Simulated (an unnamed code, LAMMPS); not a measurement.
# Liquid dimethylformamide at 298 K (108 atoms): a short ab initio trajectory, part 3 of 3

Aim: follow liquid dimethylformamide at 298 K (108 atoms) for a short time with forces from DFT, then look at structure and electrons in the last frame.

unnamed code; Kohn-Sham DFT, PBEsol, PAW (set soft_2), plane waves.

The cell: 27 C, 9 N, 9 O and 63 H. The network of contacts between molecules at the start is that of the classical potential that made the cell. The functional has no dispersion term. The density was typed from a rule of thumb and may lie off the real one at this temperature. The Brillouin zone is sampled at Γ only, in a cell whose shortest periodic width is 10 Å.

So far, density (g/cm³): step 5 (distances and neighbours late in the run) 0.945.

**6. Single point at the last frame**

The last frame is solved once more, with the analyses that the dynamics left out.

File input.yaml:

```yaml
crystal:
  lattice:
    - [10.49648, 0.0, 0.0]
    - [0.0, 10.49648, 0.0]
    - [0.0, 0.0, 10.49648]
  atoms:
    - { symbol: C, position: [0.29734, 0.24963, 0.75304] }
    - { symbol: "N", position: [0.22557, 0.13374, 0.77868] }
    - { symbol: C, position: [0.16374, 0.11451, 0.90928] }
    - { symbol: C, position: [0.20156, 0.05359, 0.67832] }
    - { symbol: O, position: [0.12079, 0.96606, 0.6905] }
    - { symbol: H, position: [0.3654, 0.26152, 0.83141] }
    - { symbol: H, position: [0.35217, 0.23342, 0.66222] }
    - { symbol: H, position: [0.2429, 0.34204, 0.74136] }
    - { symbol: H, position: [0.22155, 0.1647, 0.9815] }
    - { symbol: H, position: [0.05911, 0.15334, 0.91166] }
    - { symbol: H, position: [0.1611, 0.0112, 0.93705] }
    - { symbol: H, position: [0.26283, 0.07567, 0.59131] }
    - { symbol: C, position: [0.51187, 0.9709, 0.04784] }
    - { symbol: "N", position: [0.47438, 0.9755, 0.18485] }
    - { symbol: C, position: [0.56632, 0.02868, 0.27049] }
    - { symbol: C, position: [0.35773, 0.96709, 0.22383] }
    - { symbol: O, position: [0.31991, 0.98391, 0.33318] }
    - { symbol: H, position: [0.54062, 0.07721, 0.02033] }
    - { symbol: H, position: [0.59766, 0.90298, 0.03749] }
    - { symbol: H, position: [0.43933, 0.92247, 0.99386] }
    - { symbol: H, position: [0.60777, 0.1249, 0.23827] }
    - { symbol: H, position: [0.51312, 0.03847, 0.36136] }
    - { symbol: H, position: [0.64353, 0.95965, 0.28842] }
    - { symbol: H, position: [0.29241, 0.95076, 0.14554] }
    - { symbol: C, position: [0.49776, 0.61373, 0.37415] }
    - { symbol: "N", position: [0.43963, 0.52383, 0.28109] }
    - { symbol: C, position: [0.4415, 0.39081, 0.312] }
    - { symbol: C, position: [0.39241, 0.56499, 0.17321] }
    - { symbol: O, position: [0.3438, 0.4976, 0.08978] }
    - { symbol: H, position: [0.59919, 0.5896, 0.38028] }
    - { symbol: H, position: [0.47981, 0.70829, 0.33626] }
    - { symbol: H, position: [0.44358, 0.60914, 0.46732] }
    - { symbol: H, position: [0.5088, 0.37616, 0.39802] }
    - { symbol: H, position: [0.34643, 0.34227, 0.34075] }
    - { symbol: H, position: [0.4762, 0.33799, 0.2248] }
    - { symbol: H, position: [0.4011, 0.67051, 0.15617] }
    - { symbol: C, position: [0.14254, 0.34549, 0.4278] }
    - { symbol: "N", position: [0.01227, 0.34842, 0.47078] }
    - { symbol: C, position: [0.9759, 0.27797, 0.58711] }
    - { symbol: C, position: [0.92487, 0.43844, 0.434] }
    - { symbol: O, position: [0.82166, 0.45295, 0.4867] }
    - { symbol: H, position: [0.17006, 0.42776, 0.36707] }
    - { symbol: H, position: [0.20687, 0.34325, 0.51363] }
    - { symbol: H, position: [0.16216, 0.25361, 0.37731] }
    - { symbol: H, position: [0.87276, 0.26264, 0.57963] }
    - { symbol: H, position: [0.01987, 0.18344, 0.56828] }
    - { symbol: H, position: [0.00483, 0.32032, 0.67304] }
    - { symbol: H, position: [0.94637, 0.49086, 0.33895] }
    - { symbol: C, position: [0.36816, 0.77014, 0.80716] }
    - { symbol: "N", position: [0.30773, 0.67628, 0.73268] }
    - { symbol: C, position: [0.26621, 0.56766, 0.80674] }
    - { symbol: C, position: [0.25794, 0.70363, 0.61447] }
    - { symbol: O, position: [0.19169, 0.61922, 0.55874] }
    - { symbol: H, position: [0.37034, 0.86049, 0.75968] }
    - { symbol: H, position: [0.32537, 0.78004, 0.90133] }
    - { symbol: H, position: [0.4683, 0.74478, 0.81508] }
    - { symbol: H, position: [0.20674, 0.5083, 0.74967] }
    - { symbol: H, position: [0.34722, 0.49904, 0.82219] }
    - { symbol: H, position: [0.23279, 0.59311, 0.90226] }
    - { symbol: H, position: [0.29358, 0.79084, 0.57427] }
    - { symbol: C, position: [0.73884, 0.44292, 0.06698] }
    - { symbol: "N", position: [0.86067, 0.38065, 0.05271] }
    - { symbol: C, position: [0.96949, 0.46349, 0.03334] }
    - { symbol: C, position: [0.87656, 0.27424, 0.11833] }
    - { symbol: O, position: [0.97325, 0.20942, 0.13965] }
    - { symbol: H, position: [0.65687, 0.38074, 0.08362] }
    - { symbol: H, position: [0.73279, 0.51016, 0.15706] }
    - { symbol: H, position: [0.72339, 0.51767, 0.98916] }
    - { symbol: H, position: [0.9742, 0.50965, 0.94039] }
    - { symbol: H, position: [0.95646, 0.54224, 0.10502] }
    - { symbol: H, position: [0.06112, 0.40858, 0.04617] }
    - { symbol: H, position: [0.78571, 0.23913, 0.15992] }
    - { symbol: C, position: [0.77441, 0.14905, 0.83691] }
    - { symbol: "N", position: [0.7271, 0.12578, 0.70807] }
    - { symbol: C, position: [0.77668, 0.01482, 0.64454] }
    - { symbol: C, position: [0.61971, 0.18269, 0.66396] }
    - { symbol: O, position: [0.55614, 0.15072, 0.57283] }
    - { symbol: H, position: [0.7508, 0.07455, 0.91041] }
    [... 24 atom lines left out ...]
    - { symbol: H, position: [0.98121, 0.9103, 0.44814] }
    - { symbol: H, position: [0.08025, 0.02469, 0.38153] }
    - { symbol: H, position: [0.01905, 0.69557, 0.35506] }
    - { symbol: H, position: [0.12449, 0.71296, 0.2137] }
    - { symbol: H, position: [0.17428, 0.77849, 0.36143] }
    - { symbol: H, position: [0.96029, 0.00018, 0.12913] }
kpoints:
  mp_grid: { grid: [1, 1, 1] }
hamiltonian:
  xc: pbesol
scf:
  occupations: { method: gaussian, width: 0.025 }
output:
  forces: true
  stress: true
  populations: true
  dos:
    method: { smearing: { sigma: 0.1 } }
    de: 0.1
    projected: { site_lists: { C: [C], H: [H], "N": ["N"], O: [O] } }
  eigenvalues: true
  write_density: true
  write_potential: true
  volumetric_format: npy
  elf: true
```

The run is started by

```sh
dft run input.yaml --threads 4 --pin off --max-ram 8192MiB --backend cpu --events-out ev --progress --plain --runs-dir out
```

Numbers of over 12 decimals in the logs are rounded to 6 here.

The log of the run:

```text
[...]
Crystal: 108 atoms, lattice volume = 1156.461 Å³
Basis set: ecut = 420 eV, 22647 PW (Γ), exchange–correlation on 144×144×144 points (8 copies of the dense FFT grid, shifted against one another)
Bands: 243, of which v1, the nominal top of the filled ones, is band 135 counted from 1 (134 counted from 0)
Symmetry: 1 space group operations
[...]
k-points: 1
[...]
SCF iter   1: F=—  HF=-16105.398420 eV  |F-HF|=—  |Δ(HF+E_count)|=         —  Δρ=6.92e-3  dr2=4.69e-1  ethr=1.77e-3  ⟨swp⟩=6.0  Hψ=1137  notcnv=0  defer=23
[...]
SCF iter  11: F=-16105.347847 eV  HF=-16105.347847 eV  |F-HF|=8.73e-9  |Δ(HF+E_count)|=   1.52e-8  Δρ=1.13e-6  dr2=1.44e-8  ethr=3.70e-11  ⟨swp⟩=7.0  Hψ=1384  notcnv=0
SCF 1 converged in 11 iterations: F = -16105.347847 eV  dr2 = 1.44e-8
[...]
WARN: The input density's exchange-correlation potential varies sharply where the density is thin. Do not read a vacuum level from v_tot or v_xc, or from such a field of the output density. On a cell that repeats whose density bears no net charge and no dipole along the vacuum's axis use v_es (v_loc + v_h of the components); [...]
SCF converged after 11 iterations
Free energy (F): -16105.347847 eV
[...]
Internal energy: -16105.347847 eV  (E = F + TS)
E sigma→0 (E₀):  -16105.347847 eV
Fermi energy:    1.222420 eV
[...]
--- Forces (eV/Å), atoms counted from 1 ---
  atom   1  C      0.29778025    -0.22731723    -0.36236602
  atom   2  N     -0.51414099     0.16274581     0.43942993
  atom   3  C     -0.63533691     0.21717313    -1.37827315
  atom   4  C     -1.27874640    -0.63969213     1.61678025
  atom   5  O      1.31375308     0.87349739    -0.91628271
  atom   6  H      0.19717641     0.29842529     0.06335189
  atom   7  H     -0.22658492     0.16358237     0.58563411
  atom   8  H      0.03150830    -1.08815127     0.22152718
  atom   9  H     -0.14266252     0.18132525    -0.29131661
  atom  10  H      1.76250370    -0.57733156    -0.02871133
  atom  11  H     -0.12517983     0.59755844    -0.56760274
  atom  12  H     -0.56642376    -0.30393120     0.46292378
  atom  13  C      1.89970699     0.77005901     1.52184205
  atom  14  N      3.20089183     0.67382987    -2.13449517
[...]
atom 107  H     -0.46263929    -0.09630097     0.03433447
  atom 108  H     -0.33985103     0.28310950     0.22323079
  max |Σ_I F_I| component: 6.76e-5 eV/Å
--- Stress (GPa, compression-positive) ---
       -0.360439       0.334613       1.097447
        0.334613      -0.861041       1.093855
        1.097446       1.093855      -1.137909
  P = ⅓ Tr σ = -0.7865 GPa (-7.865 kbar)
--- Band table (eV) ---
[...]
--- Löwdin populations: 108 sites ---
  site symbol       q [e]
     0      C      4.3493
     1      N      5.0780
     2      C      4.3507
[...]
107      H      0.8411
  spilling = 0.013129 (of n_electrons = 270.000000)
```

It took 11 s on 4 threads of Arm Neoverse V2, shared host; peak memory 1.2 GiB.

The program notes that the exchange-correlation potential is rough where the density is thin.

Numbers from this run:

- free energy: -16105.3478 eV
- free energy per atom: -149.1236 eV/atom
- SCF cycles: 11
- pressure: -0.7865 GPa
- r.m.s. force component: 0.9111 eV/Å
- longest force: 4.357 eV/Å
- Fermi energy: 1.222 eV
- gap (highest filled to lowest empty level): 3.979 eV
- spilling of the projection: 0.01313

Neighbours are counted within 1.34 Å (H-C), 1.79 Å (C-N), 1.68 Å (C-O), the cutoffs taken from the dynamics.

Length of the force by element and coordination:

```csv
element,coordination,atoms,mean length of the force (eV/Å),spread,least,most
C,all,27,2.05,1.03,0.364,4.36
C,3,9,2.49,0.886,1.42,4.36
C,4,18,1.84,1.03,0.364,3.83
H,all,63,0.892,0.459,0.203,2.27
N,all,9,2.00,0.949,0.696,3.91
O,all,9,1.27,0.683,0.275,2.34
```

Löwdin charges by element and coordination (they lack the spilled electrons, 0.033 e an atom on average):

```csv
element,coordination,atoms,mean charge (e),spread,least,most
C,all,27,-0.143,0.303,-0.387,0.305
C,3,9,0.284,0.018,0.246,0.305
C,4,18,-0.357,0.0143,-0.387,-0.331
H,all,63,0.191,0.0243,0.123,0.237
N,all,9,-0.0612,0.0093,-0.078,-0.0502
O,all,9,-0.453,0.0208,-0.492,-0.419
```

Density of states as counts of states in windows of 1 eV (from the Fermi level), total and the larger projections:

```csv
from (eV),to (eV),total,C p,H s,O p,N p,C s
-14,-13,10.9,1.3,2.1,0.1,3.0,3.7
-13,-11,0.0,0.0,0.0,0.0,0.0,0.0
-11,-10,17.9,5.7,5.3,0.5,1.1,3.2
-10,-9,13.9,6.7,2.9,0.9,2.4,0.7
-9,-8,26.8,11.8,4.5,2.5,5.9,0.6
-8,-7,14.8,5.6,2.3,2.5,2.8,0.4
-7,-6,44.9,21.3,11.5,7.6,2.6,0.2
-6,-5,43.7,22.4,10.5,8.1,1.6,0.1
-5,-4,0.0,0.0,0.0,0.0,0.0,0.0
-4,-3,1.7,0.1,0.2,0.8,0.5,0.0
-3,-2,32.8,1.7,4.0,18.2,8.0,0.1
-2,-1,1.6,0.1,0.2,0.5,0.6,0.0
-1,1,0.0,0.0,0.0,0.0,0.0,0.0
1,2,0.7,0.3,0.1,0.1,0.1,0.0
2,3,19.2,8.4,2.3,3.5,2.1,0.7
3,4,15.1,2.6,4.7,0.3,0.5,1.7
4,5,25.3,4.6,7.3,0.3,0.6,2.1
```

Between -23 and -14 eV lie 61 more states.

The levels nearest the highest filled one (over half full), pooled over k-points and spins:

```csv
level less the highest filled one (eV),occupation
-0.422,2
-0.343,2
-0.336,2
-0.259,2
-0.208,2
0,2
3.98,0
4.13,0
4.17,0
4.33,0
4.37,0
4.38,0
```

Electrostatic potential energy in the ab plane at fractional z = 0.037, with atoms of C and H and N and O within 0.2 Å of it. With pseudopotentials it is smooth inside the atoms' cores, unlike the true potential.

Ten even steps from '0' (-40 eV) to '9' (6 eV), each cell a mean:
```
99999999999983002799999999999
86799999999875213269999999999
40059999999988876159999999999
30049999999999999889999999999
84589999999999999999999999999
99999999999999999999999999999
99999999999999999999999999999
99999999999999999999999999999
99999999999999999999999999999
99999999999999999999999999999
89999999998999999999889999988
48999999964799999998767898732
06899999975899999998401687500
22389999999999999987300532310
74389999999999999987755400167
99899999999999999988888610388
99999999999999999999999876789
99999999999999999999999987889
99999999999999999999999988899
99999988999999999999999999999
99999989999999988999999999999
99999999999999834899999999999
99999999999998744899999999999
99999999999986214899999999999
```
Columns run along a (10.5 Å; values clipped at the 3rd and 97th percentile), rows up along b (10.5 Å). Atoms in or near the plane, at fractional coordinates: C at (0.51, 0.97), H at (0.54, 0.08), H at (0.60, 0.90), N at (0.86, 0.38), C at (0.97, 0.46), H at (0.06, 0.41), O at (0.06, 0.86).

Valence density in the ab plane at fractional z = 0.037, with atoms of C and H and N and O within 0.2 Å of it. It is the smooth field of the valence electrons, not physical close to the nuclei.

Ten steps, logarithmic in the rise over the least value, from '_' (0.0 e/Å³) to '@' (5.9 e/Å³), each cell a mean:
```
::--::::..__________..::++**######++--..______________..::
++****==::..________..--++**######**++::______________..--
##@@@@##==..________..::--====++++**==::..____________::==
%%@@@@##==..__________....::::::----::......__________::==
++####++--..______________________....::::::..________..--
::----::..__________________________..::----::..________..
__....______________________________....::::....__________
______________________________________........____________
__________________________________________________________
..______________..::::::..______________......______..::::
--::..________..--++++==::..__________::--==--::....--====
++==::..______::++####**--..________..--++**++--::--==****
##++==::______::==**##++--..________::==**##**++==++**####
####**--..____..::====--::________..--++**####**##########
++**++--..________......__________..--++++++**##%%%%%%**++
::--::..__________________________..::------==**%%%%##==--
....________________________________........::==++**++--::
::..________________________________________..::--====--::
::....____......____________________________....::--------
::........::--::..______________________________....::::::
....__....::--::..________..::::::..________________......
______......::..________..::==++++--..____________________
________......__________::--++****==..____________________
............__________..--++**##**==::..______________....
```
Columns run along a (10.5 Å), rows up along b (10.5 Å). Atoms in or near the plane, at fractional coordinates: C at (0.51, 0.97), H at (0.54, 0.08), H at (0.60, 0.90), N at (0.86, 0.38), C at (0.97, 0.46), H at (0.06, 0.41), O at (0.06, 0.86).

Mean Löwdin charges: C -0.14, H +0.19, N -0.06, O -0.45 e (they miss 1.3 % of the electrons, so they add up to more than the cell's charge). The largest share in the top eV of filled states is O p (55 % of the projected weight), and in the lowest eV of empty states C p (49 % of the projected weight).

The surroundings of C52, which bears the longest force, nearest first, numbered as they follow in the input and with coordinates relative to it.

```csv
atom,x,y,z,distance (Å),bonds,Löwdin charge (e),Fx,Fy,Fz (eV/Å)
C52,0.00,0.00,0.00,0.00,3,0.27,-0.90,-4.18,0.85
H60,0.37,0.92,-0.42,1.08,1,0.18,0.03,1.05,-0.49
O53,-0.70,-0.89,-0.58,1.27,1,-0.47,1.08,2.05,0.35
N50,0.52,-0.29,1.24,1.38,3,-0.05,-1.56,0.21,-0.43
C49,1.16,0.70,2.02,2.43,4,-0.37,1.20,0.16,-0.01
C51,0.09,-1.43,2.02,2.47,4,-0.37,1.85,-0.62,-0.34
H54,1.18,1.65,1.52,2.53,1,0.21,-0.32,0.97,-0.49
H57,-0.54,-2.05,1.42,2.55,1,0.20,-1.36,-0.08,-0.52
```

The column of bonds counts only the pairs H-C within 1.34 Å, C-N within 1.79 Å, C-O within 1.68 Å; other neighbours, such as metal atoms beside each other in a compound, aren't counted, and periodic images can show an atom twice.

**7. A changed input**

A doubtful change is made on purpose, to see how the program answers.

input.yaml, the sections that differ from step 6:

```yaml
scf:
  occupations: { method: gaussian, width: 0.025 }
  max_iter: 50
output:
  forces: true
accuracy: [1, 2]
# crystal, kpoints, hamiltonian: as in step 6
```

The log of the run:

```text
Error: YAML parse error: error: line 124 column 11: expected string scalar
   --> <input>:124:11
    |
122 | output:
123 |   forces: true
124 | accuracy: [1, 2]
    |           ^ expected string scalar
```

Elapsed: 0.02 s, on 4 threads; peak memory 0.022 GiB.

The run ended with an error.

The program's message: “Error: YAML parse error: error: line 124 column 11: expected string scalar”

The fault in the input: a value that the key doesn't take (accuracy = [1, 2]). The fix is to take out accuracy.

**8. Summary of results**

* mean temperature, second half: 300.4 K
* temperature swing, second half: 16.11 K
* free energy per atom: -149.1236 eV/atom
* pressure: -0.7865 GPa
* r.m.s. force component: 0.9111 eV/Å
* gap (highest filled to lowest empty level): 3.979 eV
* wall time of the 3 DFT runs: 21 min

Over the second half of 200 fs the temperature averages 300 K with swings of 16 K r.m.s. The run spans 0.20 ps, too short for its means to be equilibrium values. Counting bonds as in the table, 67 % of C atoms have 4, all H atoms have 1, all N atoms have 3 and all O atoms have 1 bonded neighbour. The highest filled and lowest empty levels differ by 3.98 eV (at Γ alone); a semilocal functional tends to put such gaps too low. In a disordered cell it changes from sample to sample and from frame to frame.

**Limits.** The network of contacts between molecules at the start is that of the classical potential that made the cell; DFT moved the atoms only locally, and no bond changed. The pressure of a single frame lacks the kinetic term, about 0.39 GPa here.

[Logs are printed without paths, hosts, clocks, repeated set-up lines and the standing remarks that a program may print on its own settings, such as how far it seeks lower states.]

[Hosts, paths, dates, database ids (printed as entryN), source tags and the programs' standing remarks are cut or masked in the printed files.]
